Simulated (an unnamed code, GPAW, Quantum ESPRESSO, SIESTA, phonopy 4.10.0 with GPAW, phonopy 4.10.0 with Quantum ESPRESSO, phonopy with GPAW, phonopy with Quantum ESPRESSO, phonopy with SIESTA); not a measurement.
# Ca3Ti (Pm-3m): modes at Γ in several programs

Wanted: relaxed cell and Γ modes of Ca3Ti (Pm-3m), from more than one program.

Main program and level: Quantum ESPRESSO 7.5; DFT PBE, scalar-relativistic, plane waves, JTH PAW pseudopotentials (first level).

Report form: the programs' logs are mostly left out.

The structure was built from a prototype and need not be the compound's stable phase.

## Step 1: Starting point

Symmetry: Pm-3m, No. 221, cubic system. The conventional cell has a = 5.165 Å, b = 5.165 Å, c = 5.165 Å, α = 90.00°, β = 90.00°, γ = 90.00°. Nearest to Ti lie 12 Ca at 3.65 Å. Nearest to Ca lie 8 Ca at 3.65 Å and 4 Ti at 3.65 Å. Farther neighbours are not listed.

Structure file:

```cif
data_structure
_symmetry_space_group_name_H-M 'Pm-3m'
_symmetry_Int_Tables_number 221
_cell_length_a 5.1647
_cell_length_b 5.1647
_cell_length_c 5.1647
_cell_angle_alpha 90.000
_cell_angle_beta 90.000
_cell_angle_gamma 90.000
_cell_volume 137.76
loop_
_atom_site_label
_atom_site_type_symbol
_atom_site_symmetry_multiplicity
_atom_site_Wyckoff_symbol
_atom_site_fract_x
_atom_site_fract_y
_atom_site_fract_z
_atom_site_occupancy
Ti1 Ti 1 a 0.00000 0.00000 0.00000 1
Ca1 Ca 3 c 0.00000 0.50000 0.50000 1
```

## Step 2: A first look

A cheap run with smearing and empty bands tells whether the crystal has a gap, which sets the smearing width and the k meshes later on.

This step: DFT PBE, scalar-relativistic, plane waves, PAW; PAW set soft_1 (unnamed code).

Input file input.yaml:

```yaml
crystal:
  lattice:
    - [5.16465178, 0.0, 0.0]
    - [0.0, 5.16465178, 0.0]
    - [0.0, 0.0, 5.16465178]
  atoms:
    - { symbol: Ti, position: [0.0, 0.0, 0.0] }
    - { symbol: Ca, position: [0.0, 0.5, 0.5] }
    - { symbol: Ca, position: [0.5, 0.0, 0.5] }
    - { symbol: Ca, position: [0.5, 0.5, 0.0] }
kpoints:
  mp_grid: { grid: [4, 4, 4] }
hamiltonian:
  xc: pbe
  pseudopotentials: { kind: paw, paw: { folder: soft_1 } }
scf:
  occupations: { method: gaussian, width: 0.1 }
output:
  forces: true
  stress: true
  eigenvalues: true
```

Command:

```bash
> dft run input.yaml --threads 4 --pin off --max-ram 9216MiB --backend cpu --events-out ev --progress --plain --runs-dir out
```

The job ended after 1 s (4 threads of Arm Neoverse V1, shared host; peak memory 0.38 GiB).

Numbers from this step:

- pressure: -0.7048 GPa
- volume per atom: 34.44 Å³
- gap on the k-mesh: 0 eV

No gap opens on this mesh, so smearing is kept; the start stands at -0.70 GPa.

## Step 3: The level's own cell, Quantum ESPRESSO PBE

A level has its own equilibrium cell, which is sought here; levels that aren't relaxed below take the first one's cell. Plane waves with JTH PAW potentials: the basis doesn't move with the atoms and converges with the cutoff.

This step: DFT PBE, scalar-relativistic, plane waves, JTH PAW pseudopotentials (Quantum ESPRESSO 7.5).

Input file relax.py:

```python
import os
import numpy as np
from ase.io import read, write
from ase.calculators.espresso import Espresso, EspressoProfile
from ase.constraints import FixSymmetry
from ase.optimize import BFGS
from ase.filters import FrechetCellFilter

def calculator(label):
    return Espresso(profile=EspressoProfile(command='mpirun -n 4 pw.x -nk 4', pseudo_dir=os.path.abspath('pseudo')), directory=label,
                    pseudopotentials={'Ti': 'Ti.upf', 'Ca': 'Ca.upf'}, kpts=(8, 8, 8),
                    input_data=dict(ecutwfc=54.0, ecutrho=270.0, occupations='smearing', smearing='fd', degauss=0.00735, conv_thr=1e-10,
                                    mixing_beta=0.7, electron_maxstep=200, tprnfor=True, tstress=True, disk_io='none'))

atoms = read('POSCAR')
atoms.set_constraint(FixSymmetry(atoms, symprec=1e-3))
atoms.calc = calculator('relax')
opt = BFGS(FrechetCellFilter(atoms), trajectory='relax.traj')
if not opt.run(fmax=0.002, steps=80):
    raise RuntimeError('relaxation not converged')
print('cell', atoms.cell.cellpar().round(4), 'volume per atom', round(atoms.get_volume() / len(atoms), 4))
```

Input file POSCAR:

```
Ti Ca
 1.0000000000000000
     5.1646517799999998    0.0000000000000000    0.0000000000000000
     0.0000000000000000    5.1646517799999998    0.0000000000000000
     0.0000000000000000    0.0000000000000000    5.1646517799999998
 Ti  Ca 
   1   3
Direct
  0.0000000000000000  0.0000000000000000  0.0000000000000000
  0.0000000000000000  0.4999999999999999  0.4999999999999999
  0.4999999999999999  0.0000000000000000  0.4999999999999999
  0.4999999999999999  0.4999999999999999  0.0000000000000000
```

Command:

```bash
> python relax.py
```

Step by step:

```
step  energy less that of the first step (eV)  volume (Å³)
   1                                   0.0000       137.76
   2                                  -0.0006       137.57
   3                                  -0.0055       134.20
```

```
conventional cell, symmetrised  before  after  change
                         a (Å)   5.165  5.120  -0.9 %
                         b (Å)   5.165  5.120  -0.9 %
                         c (Å)   5.165  5.120  -0.9 %
              volume (Å³/atom)   34.44  33.55  -2.6 %
```

The relaxed structure:

```xyz
4
Lattice="5.1198 0.0000 0.0000 0.0000 5.1198 0.0000 0.0000 0.0000 5.1198" Properties=species:S:1:pos:R:3 pbc="T T T"
Ti    0.0000    0.0000    0.0000
Ca    0.0000    2.5599    2.5599
Ca    2.5599    0.0000    2.5599
Ca    2.5599    2.5599    0.0000
```

Worked out from the results:

- volume per atom: 33.55 Å³

The cutoff is raised for this step, since the stress converges more slowly than the forces and a low one would shrink the cell.

## Step 4: Displaced cells, Quantum ESPRESSO PBE (own cell)

At the zone centre all cells move alike, so single atoms of the unit cell are moved, by 0.03 Å along the few directions that symmetry leaves unlike.

Input file forces.py:

```python
import os
import numpy as np
from ase.io import read, write
from ase.calculators.espresso import Espresso, EspressoProfile
from glob import glob

def calculator(label):
    return Espresso(profile=EspressoProfile(command='mpirun -n 4 pw.x -nk 4', pseudo_dir=os.path.abspath('pseudo')), directory=label,
                    pseudopotentials={'Ti': 'Ti.upf', 'Ca': 'Ca.upf'}, kpts=(8, 8, 8),
                    input_data=dict(ecutwfc=40.0, ecutrho=200.0, occupations='smearing', smearing='fd', degauss=0.00735, conv_thr=1e-10,
                                    mixing_beta=0.7, electron_maxstep=200, tprnfor=True, tstress=False, disk_io='none'))

forces = []
for name in sorted(glob('POSCAR-*')):
    atoms = read(name, format='vasp')
    atoms.calc = calculator(name.replace('POSCAR', 'disp'))
    forces.append(atoms.get_forces())
    print(name, 'energy', round(atoms.get_potential_energy(), 6), 'eV  largest force', round(float(abs(forces[-1]).max()), 5), 'eV/A', flush=True)
np.save('forces.npy', np.array(forces))
```

Input file POSCAR:

```
Ti Ca
 1.0000000000000000
     5.1197540000000004    0.0000000000000000    0.0000000000000000
     0.0000000000000000    5.1197540000000004    0.0000000000000000
     0.0000000000000000    0.0000000000000000    5.1197540000000004
 Ti  Ca 
   1   3
Direct
  0.0000000000000000  0.0000000000000000  0.0000000000000000
  0.0000000000000000  0.5000000000000000  0.5000000000000000
  0.5000000000000000  0.0000000000000000  0.5000000000000000
  0.5000000000000000  0.5000000000000000  0.0000000000000000
```

Input file displace.py:

```python
import phonopy
from phonopy.interface.calculator import read_crystal_structure, write_supercells_with_displacements

cell, info = read_crystal_structure('POSCAR', interface_mode='vasp')
ph = phonopy.Phonopy(cell, supercell_matrix=[1, 1, 1], primitive_matrix='P')
ph.generate_displacements(distance=0.03)
write_supercells_with_displacements('vasp', ph.supercell, ph.supercells_with_displacements)
ph.save('phonopy_disp.yaml')
print(len(ph.supercells_with_displacements), 'displaced supercells of', len(ph.supercell), 'atoms')
```

Command:

```bash
> python displace.py
> python forces.py
```

The largest force components lie between 0.061 and 0.084 eV/Å. The forces are taken at 40 Ry, well under the cutoff of the relaxation, so they carry a larger basis error.

## Step 5: Force constants by phonopy, Quantum ESPRESSO PBE (own cell)

Forces over shifts give the constants, symmetry fills in the rest, and the drift of the forces is removed so that the acoustic modes vanish at Γ.

Input file phonons.py:

```python
import numpy as np
import phonopy

ph = phonopy.load('phonopy_disp.yaml', produce_fc=False, is_nac=False)
f = np.load('forces.npy')
ph.forces = f - f.mean(axis=1, keepdims=True)
ph.produce_force_constants()
ph.symmetrize_force_constants()
ph.run_qpoints([[0, 0, 0]])
print('THz', np.round(ph.qpoints.frequencies[0], 3))
ph.set_irreps([0, 0, 0], degeneracy_tolerance=0.05)
ph.show_irreps()
```

Command:

```bash
> python phonons.py
```

Numbers from this step:

```yaml
highest_optical_zone_centre_mode_no_lo_to_term: 196.9 cm⁻¹
lowest_optical_zone_centre_mode: 127.1 cm⁻¹
```

No LO-TO term; unit eigenvectors of the mass-weighted matrix. Modes at Γ, with each element's share of the kinetic energy:

```
mode  frequency (cm⁻¹)  symmetry  Ti %  Ca %
   1               0.0       T1u    28    72
   2               0.0       T1u    28    72
   3               0.0       T1u    28    72
   4             127.1       T1u    71    29
   5             127.1       T1u    71    29
   6             127.1       T1u    71    29
   7             137.0       T2u     0   100
   8             137.0       T2u     0   100
   9             137.0       T2u     0   100
  10             196.9       T1u     0   100
  11             196.9       T1u     0   100
  12             196.9       T1u     0   100
```

Displacements in mode 4 (127.1 cm⁻¹), the largest set to 1:
```
Ti1  1.00  0.00  0.00
Ca2 -0.45  0.00  0.00
Ca3 -0.37  0.00  0.00
Ca4 -0.37  0.00  0.00
```

Displacements in mode 9 (137.0 cm⁻¹), the largest set to 1:
```
Ti1  0.00  0.00  0.00
Ca2  0.00  0.07  0.08
Ca3  1.00  0.00 -0.08
Ca4 -1.00 -0.07  0.00
```

The lowest optical mode at Γ lies at 127 cm⁻¹.

## Step 6: The level's own cell, GPAW PBE

A level has its own equilibrium cell, which is sought here; levels that aren't relaxed below take the first one's cell. Plane waves don't move with the atoms and converge with the cutoff; the PAW setups add fixed atomic parts.

This step: DFT PBE, scalar-relativistic, plane waves, GPAW PAW setups (GPAW 26.7.0).

Input file relax.py:

```python
import os
import numpy as np
from ase.io import read, write
from gpaw import GPAW, PW, FermiDirac
from ase.constraints import FixSymmetry
from ase.optimize import BFGS
from ase.filters import FrechetCellFilter

def calculator(label):
    return GPAW(mode=PW(650), xc='PBE', kpts={'size': (8, 8, 8), 'gamma': True}, occupations=FermiDirac(0.1),
                convergence={'forces': 1e-4, 'density': 1e-7}, maxiter=200, txt=label + '.txt')

atoms = read('POSCAR')
atoms.set_constraint(FixSymmetry(atoms, symprec=1e-3))
atoms.calc = calculator('relax')
opt = BFGS(FrechetCellFilter(atoms), trajectory='relax.traj')
if not opt.run(fmax=0.002, steps=80):
    raise RuntimeError('relaxation not converged')
print('cell', atoms.cell.cellpar().round(4), 'volume per atom', round(atoms.get_volume() / len(atoms), 4))
```

POSCAR is that of step 4.

Command:

```bash
> mpirun -n 4 gpaw python relax.py
```

Little changed from the start: no atom moved by 0.005 Å and no cell edge by 0.1 %.

Numbers from this step:

```
volume per atom : 33.63 Å³
```

Its volume is 0.3 % above that of the first level. The cutoff is raised for this step, since the stress converges more slowly than the forces and a low one would shrink the cell.

## Step 7: Displaced cells, GPAW PBE (own cell)

Input file forces.py:

```python
import os
import numpy as np
from ase.io import read, write
from gpaw import GPAW, PW, FermiDirac
from glob import glob
from ase.parallel import parprint, world

def calculator(label):
    return GPAW(mode=PW(600), xc='PBE', kpts={'size': (8, 8, 8), 'gamma': True}, occupations=FermiDirac(0.1),
                convergence={'forces': 1e-4, 'density': 1e-7}, maxiter=200, txt=label + '.txt')

forces = []
for name in sorted(glob('POSCAR-*')):
    atoms = read(name, format='vasp')
    atoms.calc = calculator(name.replace('POSCAR', 'disp'))
    forces.append(atoms.get_forces())
    parprint(name, 'energy', round(atoms.get_potential_energy(), 6), 'eV  largest force', round(float(abs(forces[-1]).max()), 5), 'eV/A', flush=True)
if world.rank == 0:
    np.save('forces.npy', np.array(forces))
```

Input file POSCAR:

```
Ti Ca
 1.0000000000000000
     5.1240714000000009    0.0000000000000000    0.0000000000000000
     0.0000000000000000    5.1240714000000009    0.0000000000000000
     0.0000000000000000    0.0000000000000000    5.1240714000000009
 Ti  Ca 
   1   3
Direct
  0.0000000000000000  0.0000000000000000  0.0000000000000000
  0.0000000000000000  0.5000000000000000  0.5000000000000000
  0.5000000000000000  0.0000000000000000  0.5000000000000000
  0.5000000000000000  0.5000000000000000  0.0000000000000000
```

displace.py is that of step 4.

Command:

```bash
> python displace.py
> mpirun -n 4 gpaw python forces.py
```

Worked out from the results:

| Quantity | Value |
| --- | --- |
| net force left over, by displaced cell | 6.00e-5, 0 eV/Å |

The largest force components lie between 0.061 and 0.084 eV/Å.

## Step 8: From forces to phonons, GPAW PBE (own cell)

phonons.py is that of step 5.

Command:

```bash
> python phonons.py
```

Worked out from the results:

```
highest optical zone-centre mode (no LO-TO term) : 197.2 cm⁻¹
lowest optical zone-centre mode                  : 127.2 cm⁻¹
```

No LO-TO term; unit eigenvectors of the mass-weighted matrix. The modes at Γ (shares of kinetic energy by element, %):

```
mode  frequency (cm⁻¹)  symmetry  Ti %  Ca %
   1               0.0       T1u    28    72
   2               0.0       T1u    28    72
   3               0.0       T1u    28    72
   4             127.2       T1u    71    29
   5             127.2       T1u    71    29
   6             127.2       T1u    71    29
   7             136.8       T2u     0   100
   8             136.8       T2u     0   100
   9             136.8       T2u     0   100
  10             197.2       T1u     0   100
  11             197.2       T1u     0   100
  12             197.2       T1u     0   100
```

The highest optical mode goes from 196.9 cm⁻¹ in the first level to 197.2 cm⁻¹, in a cell 0.3 % larger.

## Step 9: Side by side: Quantum ESPRESSO PBE JTH PAW 40 (own cell) and GPAW PBE 600 (own cell)

Modes are matched by rank at each shared wavevector, so modes of unlike symmetry can be paired where their order differs.

Numbers from this step:

```yaml
root_mean_square_difference: 0.2 cm⁻¹
largest_difference: 0.28 cm⁻¹
```

Mode numbers are those of the first run; the acoustic modes at Γ are left out. Frequencies side by side, by row:

```
q (reciprocal lattice)  mode  Quantum ESPRESSO PBE JTH PAW 40 (own cell) (cm⁻¹)  GPAW PBE 600 (own cell) (cm⁻¹)
                 0 0 0     4                                              127.1                           127.2
                 0 0 0     5                                              127.1                           127.2
                 0 0 0     6                                              127.1                           127.2
                 0 0 0     7                                                137                           136.8
                 0 0 0     8                                                137                           136.8
                 0 0 0     9                                                137                           136.8
                 0 0 0    10                                              196.9                           197.2
                 0 0 0    11                                              196.9                           197.2
                 0 0 0    12                                              196.9                           197.2
```

The largest difference on the solved modes is 0.28 cm⁻¹, 0.14 % of the first level's highest frequency.

## Step 10: The level's own cell, SIESTA PBE TZP

A level has its own equilibrium cell, which is sought here; levels that aren't relaxed below take the first one's cell. Strictly confined atomic orbitals (TZP) keep the basis small; forces then carry an error of the basis and a ripple from the real-space grid.

This step: DFT PBE, numerical atomic orbitals (TZP), PseudoDojo norm-conserving pseudopotentials converted to PSML (SIESTA 5.4.2).

Input file relax.py:

```python
import os
import numpy as np
from ase.io import read, write
from ase.units import Rydberg
from ase.calculators.siesta import Siesta
from ase.calculators.siesta.parameters import Species
from ase.constraints import FixSymmetry
from ase.optimize import BFGS
from ase.filters import FrechetCellFilter

def calculator(label):
    return Siesta(label='siesta', directory=label, command='mpirun -n 4 siesta < PREFIX.fdf > PREFIX.out', xc='PBE', basis_set='TZP',
                  energy_shift=0.01 * Rydberg, mesh_cutoff=800 * Rydberg, spin='non-polarized', pseudo_path=os.path.abspath('pseudo'), symlink_pseudos=True,
                  species=[Species(symbol=e, basis_set='TZP', pseudopotential=e + '.psml') for e in ['Ti', 'Ca']],
                  fdf_arguments={'kgrid.MonkhorstPack': ['8 0 0 0.0', '0 8 0 0.0', '0 0 8 0.0'], 'SCF.DM.Tolerance': 1e-6, 'MaxSCFIterations': 200, 'SCF.MustConverge': True,
                                 'ElectronicTemperature': '0.1 eV', 'SCF.Mixer.Weight': 0.2, 'SCF.Mixer.History': 8, 'Diag.ParallelOverK': True,
                                 'Grid.CellSampling': ['0.5 0.5 0.0', '0.5 0.0 0.5', '0.0 0.5 0.5']})

atoms = read('POSCAR')
atoms.set_constraint(FixSymmetry(atoms, symprec=1e-3))
atoms.calc = calculator('relax')
opt = BFGS(FrechetCellFilter(atoms), trajectory='relax.traj')
if not opt.run(fmax=0.002, steps=80):
    raise RuntimeError('relaxation not converged')
print('cell', atoms.cell.cellpar().round(4), 'volume per atom', round(atoms.get_volume() / len(atoms), 4))
```

Input file POSCAR:

```
Ti Ca
 1.0000000000000000
     5.1197540000000004    0.0000000000000000    0.0000000000000000
     0.0000000000000000    5.1197540000000004    0.0000000000000000
     0.0000000000000000    0.0000000000000000    5.1197540000000004
 Ti  Ca 
   1   3
Direct
  0.0000000000000000  0.0000000000000000  0.0000000000000000
  0.0000000000000000  0.5000000000000000  0.5000000000000000
  0.5000000000000000  0.0000000000000000  0.5000000000000000
  0.5000000000000000  0.5000000000000000  0.0000000000000000
```

Command:

```bash
> python relax.py
```

Step by step:

```
step  energy less that of the first step (eV)  volume (Å³)
   1                                   0.0000       134.20
   2                                  -0.0640       136.01
   3                                  -0.3937       155.35
   4                                  -0.4001       158.41
   5                                  -0.4002       158.86
```

```
conventional cell, symmetrised  before  after   change
                         a (Å)   5.120  5.416   +5.8 %
                         b (Å)   5.120  5.416   +5.8 %
                         c (Å)   5.120  5.416   +5.8 %
              volume (Å³/atom)   33.55  39.72  +18.4 %
```

The relaxed structure:

```xyz
4
Lattice="5.4159 0.0000 0.0000 0.0000 5.4159 0.0000 0.0000 0.0000 5.4159" Properties=species:S:1:pos:R:3 pbc="T T T"
Ti    0.0000    0.0000    0.0000
Ca    0.0000    2.7080    2.7080
Ca    2.7080    0.0000    2.7080
Ca    2.7080    2.7080    0.0000
```

Worked out from the results:

- volume per atom: 39.72 Å³

Its volume is 18.4 % above that of the first level, more than one functional should allow: the basis or the potentials of one of the two are at fault.

(Continued in part 2 of 2.)

[Host names and launcher messages were left out of these logs when they were recorded.]

[Logs are printed without paths, hosts, clocks, repeated set-up lines and the standing remarks that a program may print on its own settings, such as how far it seeks lower states.]

[Hosts, paths, dates, database ids (printed as entryN), source tags and the programs' standing remarks are cut or masked in the printed files.]
